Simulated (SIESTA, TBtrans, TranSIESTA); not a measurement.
# Green-function transport: CO in line between two K chains (relaxed at zero bias, lead layers held), part 4 of 4

Aim: the current through CO in line between two K chains (relaxed at zero bias, lead layers held) as the bias grows, with the potential solved under bias. The current runs along the third cell vector; the first and last atoms are layers of the leads.

SIESTA 5.4.2, TranSIESTA 5.4.2 and TBtrans 5.4.2; PBEsol, numerical atomic orbitals (SZP), PseudoDojo norm-conserving files converted to PSML; Green functions with half-infinite leads (the session's first sound run).

So far, transmission at the Fermi level: step 5 (T(E) at 0 V) 0.00505; step 7 (bias 0.3 V) 0.00551; step 9 (bias 0.6 V) 0.00567.

### Step 10. The open system under bias, bias 0.9 V

This step: PBEsol, numerical atomic orbitals (SZP), PseudoDojo norm-conserving files converted to PSML; open system by non-equilibrium Green functions (TranSIESTA 5.4.2).

The bias moves on to 0.9 V from the last converged density.

File DEV.fdf:

```
SystemLabel DEV
NumberOfAtoms 10
NumberOfSpecies 3
%block ChemicalSpeciesLabel
  1 19 K
  2 6 C
  3 8 O
%endblock ChemicalSpeciesLabel
LatticeConstant 1.0 Ang
%block LatticeVectors
  9.000000 0.000000 0.000000
  0.000000 9.000000 0.000000
  0.000000 0.000000 34.818500
%endblock LatticeVectors
AtomicCoordinatesFormat Ang
%block AtomicCoordinatesAndAtomicSpecies
  4.500000 4.500000 2.050000 1
  4.500000 4.500000 6.150000 1
  4.500000 4.500000 10.147318 1
  4.500000 4.500000 14.060445 1
  4.500000 4.500001 16.872619 2
  4.500001 4.499999 18.056009 3
  4.500000 4.500000 20.763080 1
  4.500000 4.500000 24.649901 1
  4.500000 4.500000 28.668500 1
  4.500000 4.500000 32.768500 1
%endblock AtomicCoordinatesAndAtomicSpecies
XC.Functional GGA
XC.Authors PBEsol
PAO.BasisSize SZP
PAO.EnergyShift 0.01 Ry
PAO.SplitNorm 0.15
Mesh.Cutoff 300 Ry
ElectronicTemperature 300 K
Spin non-polarized
MaxSCFIterations 120
SCF.MustConverge true
SCF.DM.Tolerance 0.002
SCF.H.Tolerance 0.03 eV
TS.SCF.DM.Tolerance 0.0001
TS.SCF.H.Tolerance 3.675e-04 Ry
SCF.Mixer.Method Pulay
SCF.Mixer.Weight 0.1
SCF.Mixer.History 4
WriteMullikenPop 1
%block kgrid.MonkhorstPack
  1 0 0 0.0
  0 1 0 0.0
  0 0 5 0.0
%endblock kgrid.MonkhorstPack
%block TS.Elecs
  Left
  Right
%endblock TS.Elecs
%block TS.Elec.Left
  HS ELEC.TSHS
  DM-init bulk
  chemical-potential Left
  semi-inf-direction -A3
  electrode-position 1
  bulk true
  Eta 0.0001 eV
  Out-of-core true
  tbt.Out-of-core false
%endblock TS.Elec.Left
%block TS.Elec.Right
  HS ELEC.TSHS
  DM-init bulk
  chemical-potential Right
  semi-inf-direction +A3
  electrode-position end -1
  bulk true
  Eta 0.0001 eV
  Out-of-core true
  tbt.Out-of-core false
%endblock TS.Elec.Right
%block TS.ChemPots
  Left
  Right
%endblock TS.ChemPots
%block TS.ChemPot.Left
  mu V/2
  contour.eq
    begin
      C-Left
      T-Left
    end
%endblock TS.ChemPot.Left
%block TS.Contour.C-Left
  part circle
  from -60.0 eV + V/2 to -10 kT + V/2
  points 40
  method g-legendre
%endblock TS.Contour.C-Left
%block TS.Contour.T-Left
  part tail
  from prev to inf
  points 10
  method g-fermi
%endblock TS.Contour.T-Left
%block TS.ChemPot.Right
  mu -V/2
  contour.eq
    begin
      C-Right
      T-Right
    end
%endblock TS.ChemPot.Right
%block TS.Contour.C-Right
  part circle
  from -60.0 eV - V/2 to -10 kT - V/2
  points 40
  method g-legendre
%endblock TS.Contour.C-Right
%block TS.Contour.T-Right
  part tail
  from prev to inf
  points 10
  method g-fermi
%endblock TS.Contour.T-Right
TS.Elecs.Neglect.Principal true
TS.Contours.Eq.Pole 2.5 eV
%block TS.Contours.nEq
  neq
%endblock TS.Contours.nEq
%block TS.Contour.nEq.neq
  part line
  from -|V|/2 - 5 kT to |V|/2 + 5 kT
  delta 0.02 eV
  method mid-rule
%endblock TS.Contour.nEq.neq
SaveElectrostaticPotential true
DM.UseSaveDM true
SolutionMethod transiesta
TS.Voltage 0.9 eV
TS.SCF.dQ.Converge false
TS.Contours.nEq.Eta 0.005 eV
```

Command:

```console
$ OMP_NUM_THREADS=1 mpirun -n 4 siesta DEV.fdf > main.scf0.9.out
```

Output:

```text
[...]
initatomlists: Number of atoms, orbitals, and projectors:     10    82   165
siesta: k-grid: Number of k-points = 3
ts: Voltage                                         =    0.9000 Volts
Attempting to read DM, EDM from TSDE file... Succeeded...
InitMesh: MESH = 96 x 96 x 384 = 3538944
[...]
iscf     Eharris(eV)        E_KS(eV)     FreeEng(eV)     dDmax    Ef(eV) dHmax(eV)
[...]
ts-scf:   28    -8711.833243    -8711.833738    -8711.833738  0.000407 -2.349864  0.021001
ts-q:    45.928    17.732     0.171    17.732     0.170  0.173E-02
[...]
ts-q:    45.928    17.732     0.171    17.732     0.170  0.182E-02
ts-scf:   31    -8711.838419    -8711.838225    -8711.838225  0.000076 -2.349864  0.003270
[...]
SCF Convergence by DM+H criterion
max |DM_out - DM_in|         :     0.0000762387
max |H_out - H_in|      (eV) :     0.0032704023
     Q(TS) - Q(dev)          :     0.0018178773
SCF cycle converged after 31 iterations
Total charge                  [Q]  :     82.00182
Excess charge                [dQ]  :  1.81788E-03
siesta:         Total =   -7126.339835
siesta:         Fermi =      -2.349864
dhscf: Vacuum level (max, mean) =    0.400589   -0.220326 eV
Job completed
```

Run time: 35 s. Hardware: 4 MPI ranks of Arm Neoverse V2, shared host; peak memory 1.3 GiB.

Electrostatic, mean over the points within 1.5 Å of the atoms' projections. Table of potential energy less that at 0 V, bias 0.9 V by z:

```csv
z (Å),"potential energy less that at 0 V, bias 0.9 V (eV)"
0,0.450
1,0.447
2,0.445
3,0.442
4,0.440
5,0.439
6,0.440
7,0.440
8,0.432
9,0.427
10,0.434
11,0.458
12,0.497
13,0.504
14,0.467
15,0.415
16,0.380
17,0.362
18,0.227
19,-0.0434
20,-0.335
21,-0.507
22,-0.573
23,-0.519
24,-0.442
25,-0.405
26,-0.401
27,-0.423
28,-0.441
29,-0.439
30,-0.440
31,-0.442
32,-0.444
33,-0.447
34,-0.450
```

The open region is not held to a fixed charge; it ends 0.0018 electron over neutrality, which is small. The potential overshoots the leads' levels inside the junction.

### Step 11. Transmission and current under bias, bias 0.9 V

This step: PBEsol, numerical atomic orbitals (SZP), PseudoDojo norm-conserving files converted to PSML; open system by non-equilibrium Green functions (TBtrans 5.4.2).

File TBT.fdf:

```
TS.Voltage 0.9 eV
%block TBT.k
  1 0 0 0.0
  0 1 0 0.0
  0 0 1 0.0
%endblock TBT.k
%block TBT.Contour.line
  from -2.0125 eV to 2.0125 eV
  delta 0.025 eV
  method mid-rule
%endblock TBT.Contour.line
TBT.T.Bulk true
TBT.DOS.Gf true
TBT.T.Eig 3
TBT.Elecs.Eta 0.0001 eV
TBT.DOS.A true
TBT.Current.Orb true
%include DEV.fdf
```

Command:

```console
$ OMP_NUM_THREADS=1 mpirun -n 4 tbtrans TBT.fdf > main.tbt0.9.out
```

Output:

```text
[set-up: chosen lines alone; mixer, timer, moment and ruler lines and repeats of a warning are left out throughout]
                           *  WELCOME TO TBtrans  *
reinit: Reading from file TBT.fdf
reinit: System Label: DEV
tbt: Number of transport k-points = 1
tbt: Electronic temperature (reference)             =  300.0000 K
tbt: Voltage                                        =    0.9000 Volts
tbt:           >> Electrodes <<
tbt: >> Left
tbt:   Chemical shift                               =    0.450000 eV
tbt:   Electronic temperature                       =  300.000000 K
[...]
tbt:   Chemical shift                               =   -0.450000 eV
tbt:   Electronic temperature                       =  300.000000 K
tbt:   Electrode self-energy imaginary Eta          =  0.1000E-03 eV
ts:              >> TBtrans contour <<
 Left principal cell is perfect!
 Right principal cell is perfect!
Region (6): [A]-device
  [ 3 -- 8 ]
  [ 1 -- 2 ]
  [ 3 -- 4 ]
  [ 9 -- 10 ]
  [ 7 -- 8 ]
Region (3): [TRI] device region
tbt: [memory] sum of electrode and sparse: 176.250 kB
tbt: Estimated file size of DEV.TBT.nc: 1.481 MB
[...]
Currents (ensure entire Fermi function window):
Left -> Right, V [V] / I [A]: 0.900000     V / 0.110026E-06 A
Left -> Right, V [V] / P [W]: 0.900000     V / -.306642E-07 W
```

It took 0.67 s on 4 MPI ranks; peak memory 0.2 GiB.

One spin; bias 0.9 V; set to 0 where a lead has no channel. Transmission against energy, zero at the mean Fermi level:

energy (eV), transmission and a bar:
```
   -2.000     0.0000 
   -1.900     0.0000 
   -1.800     0.0000 
   -1.700     0.0000 
   -1.600     0.0000 
   -1.500     0.0000 
   -1.400     0.0000 
   -1.300     0.0000 
   -1.200     0.0000 
   -1.100     0.0000 
   -1.000     0.0000 
   -0.900     0.0000 
   -0.800     0.0000 
   -0.700     0.0000 
   -0.600     0.0000 
   -0.500     0.0000 
   -0.400     0.0000 
   -0.300     0.0000 
   -0.200     0.0000 
   -0.100     0.0025 #
    0.000     0.0045 ##
    0.100     0.0056 ##
    0.200     0.0056 ##
    0.300     0.0052 ##
    0.400     0.0047 ##
    0.500     0.0043 #
    0.600     0.0039 #
    0.700     0.0036 #
    0.800     0.0032 #
    0.900     0.0028 #
    1.000     0.0023 #
    1.100     0.0013 
    1.200     0.0000 
    1.300     0.0000 
    1.400     0.0000 
    1.500     0.0000 
    1.600     0.0002 
    1.700     0.0043 #
    1.800     0.0026 #
    1.900     0.0015 #
    2.000     0.0872 ##############################
```

The current is 0.220 μA for both spins, so I/V is 0.00316 G0. TBtrans prints one spin, half of that. It rests on the potential of the step before, which overshoots the leads' levels, so it shares that doubt.

### Step 12. Self-consistent junction under bias, bias 1.2 V

This step: PBEsol, numerical atomic orbitals (SZP), PseudoDojo norm-conserving files converted to PSML; open system by non-equilibrium Green functions (TranSIESTA 5.4.2).

The bias moves on to 1.2 V from the last converged density.

DEV.fdf, as its differences from that of step 10:

```diff
@@ -134,3 +134,3 @@
 SolutionMethod transiesta
-TS.Voltage 0.9 eV
+TS.Voltage 1.2 eV
 TS.SCF.dQ.Converge false
```

Command:

```console
$ OMP_NUM_THREADS=1 mpirun -n 4 siesta DEV.fdf > main.scf1.2.out
```

Output:

```text
[...]
initatomlists: Number of atoms, orbitals, and projectors:     10    82   165
siesta: k-grid: Number of k-points = 3
ts: Voltage                                         =    1.2000 Volts
Attempting to read DM, EDM from TSDE file... Succeeded...
InitMesh: MESH = 96 x 96 x 384 = 3538944
[...]
iscf     Eharris(eV)        E_KS(eV)     FreeEng(eV)     dDmax    Ef(eV) dHmax(eV)
[...]
ts-scf:   38    -8711.808993    -8711.800125    -8711.800125  0.003633 -2.349864  0.021575
ts-q:    45.930    17.732     0.165    17.732     0.171 -0.119E-02
[...]
ts-q:    45.930    17.732     0.165    17.732     0.171 -0.177E-02
ts-scf:   41    -8711.798245    -8711.798312    -8711.798312  0.000065 -2.349864  0.001912
[...]
SCF Convergence by DM+H criterion
max |DM_out - DM_in|         :     0.0000654512
max |H_out - H_in|      (eV) :     0.0019119124
     Q(TS) - Q(dev)          :    -0.0017677105
SCF cycle converged after 41 iterations
Total charge                  [Q]  :     81.99823
Excess charge                [dQ]  : -1.76771E-03
siesta:         Total =   -7126.299922
siesta:         Fermi =      -2.349864
dhscf: Vacuum level (max, mean) =    0.535805   -0.240068 eV
Job completed
```

The job ended after 44 s (4 MPI ranks; peak memory 1.2 GiB).

Electrostatic, mean over the points within 1.5 Å of the atoms' projections. Potential energy less that at 0 V, bias 1.2 V against z:

```csv
z (Å),"potential energy less that at 0 V, bias 1.2 V (eV)"
0,0.600
2,0.592
4,0.585
6,0.582
8,0.561
10,0.563
12,0.689
14,0.606
16,0.297
18,-0.0267
20,-0.515
22,-0.730
24,-0.593
26,-0.553
28,-0.591
30,-0.588
32,-0.593
34,-0.600
```

The open region is not held to a fixed charge; it ends 0.0018 electron under neutrality, which is small. The potential overshoots the leads' levels inside the junction.

### Step 13. Side by side

Results by setting:

```csv
bias (V),excess charge of the open region (e)
0.3,0.00134
0.6,0.00232
0.9,0.00182
1.2,-0.00177
```

The runs together. The potential energy less that at 0 V by z:

```csv
z (Å),0.3 (eV),0.6 (eV),0.9 (eV),1.2 (eV)
0,0.150,0.300,0.450,0.600
1,0.149,0.298,0.447,0.596
2,0.148,0.297,0.445,0.592
3,0.148,0.295,0.442,0.588
4,0.147,0.294,0.440,0.585
5,0.147,0.294,0.439,0.582
6,0.147,0.294,0.440,0.582
7,0.148,0.295,0.440,0.582
8,0.146,0.291,0.432,0.561
9,0.145,0.289,0.427,0.549
10,0.147,0.292,0.434,0.563
11,0.152,0.303,0.458,0.612
12,0.161,0.322,0.497,0.689
13,0.165,0.328,0.504,0.700
14,0.159,0.315,0.467,0.606
15,0.152,0.301,0.415,0.456
16,0.154,0.305,0.380,0.297
17,0.155,0.307,0.362,0.211
18,0.103,0.203,0.227,-0.0267
19,-0.00191,-0.00207,-0.0434,-0.268
20,-0.110,-0.217,-0.335,-0.515
21,-0.172,-0.342,-0.507,-0.669
22,-0.194,-0.390,-0.573,-0.730
23,-0.173,-0.350,-0.519,-0.673
24,-0.144,-0.292,-0.442,-0.593
25,-0.131,-0.265,-0.405,-0.556
26,-0.130,-0.263,-0.401,-0.553
27,-0.139,-0.279,-0.423,-0.575
28,-0.147,-0.293,-0.441,-0.591
29,-0.146,-0.293,-0.439,-0.588
30,-0.146,-0.293,-0.440,-0.588
31,-0.147,-0.294,-0.442,-0.590
32,-0.148,-0.296,-0.444,-0.593
33,-0.149,-0.298,-0.447,-0.596
34,-0.150,-0.300,-0.450,-0.600
```

### Step 14. Transmission and current under bias, bias 1.2 V

This step: PBEsol, numerical atomic orbitals (SZP), PseudoDojo norm-conserving files converted to PSML; open system by non-equilibrium Green functions (TBtrans 5.4.2).

TBT.fdf, as its differences from that of step 11:

```diff
@@ -1,2 +1,2 @@
-TS.Voltage 0.9 eV
+TS.Voltage 1.2 eV
 %block TBT.k
```

Command:

```console
$ OMP_NUM_THREADS=1 mpirun -n 4 tbtrans TBT.fdf > main.tbt1.2.out
```

Output:

```text
[set-up: chosen lines alone; mixer, timer, moment and ruler lines and repeats of a warning are left out throughout]
                           *  WELCOME TO TBtrans  *
reinit: Reading from file TBT.fdf
reinit: System Label: DEV
tbt: Number of transport k-points = 1
tbt: Electronic temperature (reference)             =  300.0000 K
tbt: Voltage                                        =    1.2000 Volts
tbt:           >> Electrodes <<
tbt: >> Left
tbt:   Chemical shift                               =    0.600000 eV
tbt:   Electronic temperature                       =  300.000000 K
[...]
tbt:   Chemical shift                               =   -0.600000 eV
tbt:   Electronic temperature                       =  300.000000 K
tbt:   Electrode self-energy imaginary Eta          =  0.1000E-03 eV
ts:              >> TBtrans contour <<
 Left principal cell is perfect!
 Right principal cell is perfect!
Region (6): [A]-device
  [ 3 -- 8 ]
  [ 1 -- 2 ]
  [ 3 -- 4 ]
  [ 9 -- 10 ]
  [ 7 -- 8 ]
Region (3): [TRI] device region
tbt: [memory] sum of electrode and sparse: 176.250 kB
tbt: Estimated file size of DEV.TBT.nc: 1.481 MB
[...]
Currents (ensure entire Fermi function window):
Left -> Right, V [V] / I [A]:  1.20000     V / 0.120169E-06 A
Left -> Right, V [V] / P [W]:  1.20000     V / -.353816E-07 W
```

It took 0.69 s on 4 MPI ranks; peak memory 0.2 GiB.

One spin; bias 1.2 V; set to 0 where a lead has no channel. Transmission against energy, zero at the mean Fermi level:

```csv
energy (eV),transmission
-2.000,0
-1.800,0
-1.600,0
-1.400,0
-1.200,0
-1.000,0
-0.800,0
-0.600,0
-0.400,0
-0.200,0
0.000,0.00199
0.200,0.00596
0.250,0.00616
0.400,0.00559
0.600,0.00429
0.800,0.00299
1.000,5.8e-6
1.200,1.3e-6
1.400,1.2e-5
1.525,0.00607
1.600,0.00440
1.800,0.00204
2.000,7.3e-4
```

The current is 0.240 μA for both spins, so I/V is 0.00258 G0. TBtrans prints one spin, half of that. It rests on the potential of the step before, which overshoots the leads' levels, so it shares that doubt.

### Step 15. Side by side

The series side by side:

```csv
bias (V),"current (A, both spins)"
0.3,1.27e-7
0.6,2.12e-7
0.9,2.20e-7
1.2,2.40e-7
```

The runs together. Table of transmission by energy, zero at the mean Fermi level:

```csv
energy (eV),0.3,0.6,0.9,1.2
-2.000,0,0,0,0
-1.800,0,0,0,0
-1.600,0,0,0,0
-1.400,0,0,0,0
-1.200,0,0,0,0
-1.000,0,0,0,0
-0.800,0,0,0,0
-0.600,0,0,0,0
-0.400,0.00264,0,0,0
-0.200,0.00622,0.00340,0,0
0.000,0.00551,0.00567,0.00449,0.00199
0.200,0.00429,0.00490,0.00563,0.00596
0.400,0.00367,0.00408,0.00473,0.00559
0.600,0.00336,0.00360,0.00393,0.00429
0.800,0.00309,0.00321,0.00324,0.00299
1.000,0.00267,0.00265,0.00226,5.8e-6
1.200,0.00194,0.00159,1.3e-6,1.3e-6
1.400,7.5e-4,9.6e-7,1.5e-6,1.2e-5
1.600,8.0e-6,2.4e-6,2.2e-4,0.00440
1.800,0.234,0.00147,0.00257,0.00204
2.000,0.341,0.282,0.0872,7.3e-4
```

### Step 16. Current against voltage

This step: PBEsol, numerical atomic orbitals (SZP), PseudoDojo norm-conserving files converted to PSML; open system by non-equilibrium Green functions (SIESTA post-processed).

The currents of all voltages are gathered, beside the estimate that a fixed zero-bias T(E) would give.

The current through one cell, both spins by bias:

```csv
bias (V),self-consistent (nA),from the zero-bias transmission (nA)
0.000,0,0
0.300,127,120
0.600,212,245
0.900,220,354
1.200,240,418
```

### Step 17. Results

```
conductance, first run                                                               : 0.00508 G₀
largest force component left on a free atom in the relaxation shown, at its settings : 0.0253 eV/Å
current at 1.2 V, first run                                                          : 0.240 μA
```

**Reading.** The junction conducts 0.00508 G0 at zero bias and carries 0.240 μA at 1.2 V. The junction passes 0.51 % of what the lead's channels allow, which is tunnelling. At 1.2 V the self-consistent current is 0.57 times what the zero-bias transmission gives. Under bias the potential overshoots the leads' levels inside the junction. The leads are evenly spaced chains of single atoms, an idealisation: real ones can dimerise or buckle, and some carry moments. Of the session's 18 records, 5 are not shown: repeated electrode runs and relaxations, cycles of the same form as earlier ones, some side tests of settings, or summaries that rest on unsound runs.

[Logs are printed without paths, hosts, clocks, repeated set-up lines and the standing remarks that a program may print on its own settings, such as how far it seeks lower states.]

[Hosts, paths, dates, database ids (printed as entryN), source tags and the programs' standing remarks are cut or masked in the printed files.]

[The hand estimate by Mott's formula is printed only where it lies within 25 % of the full integral.]
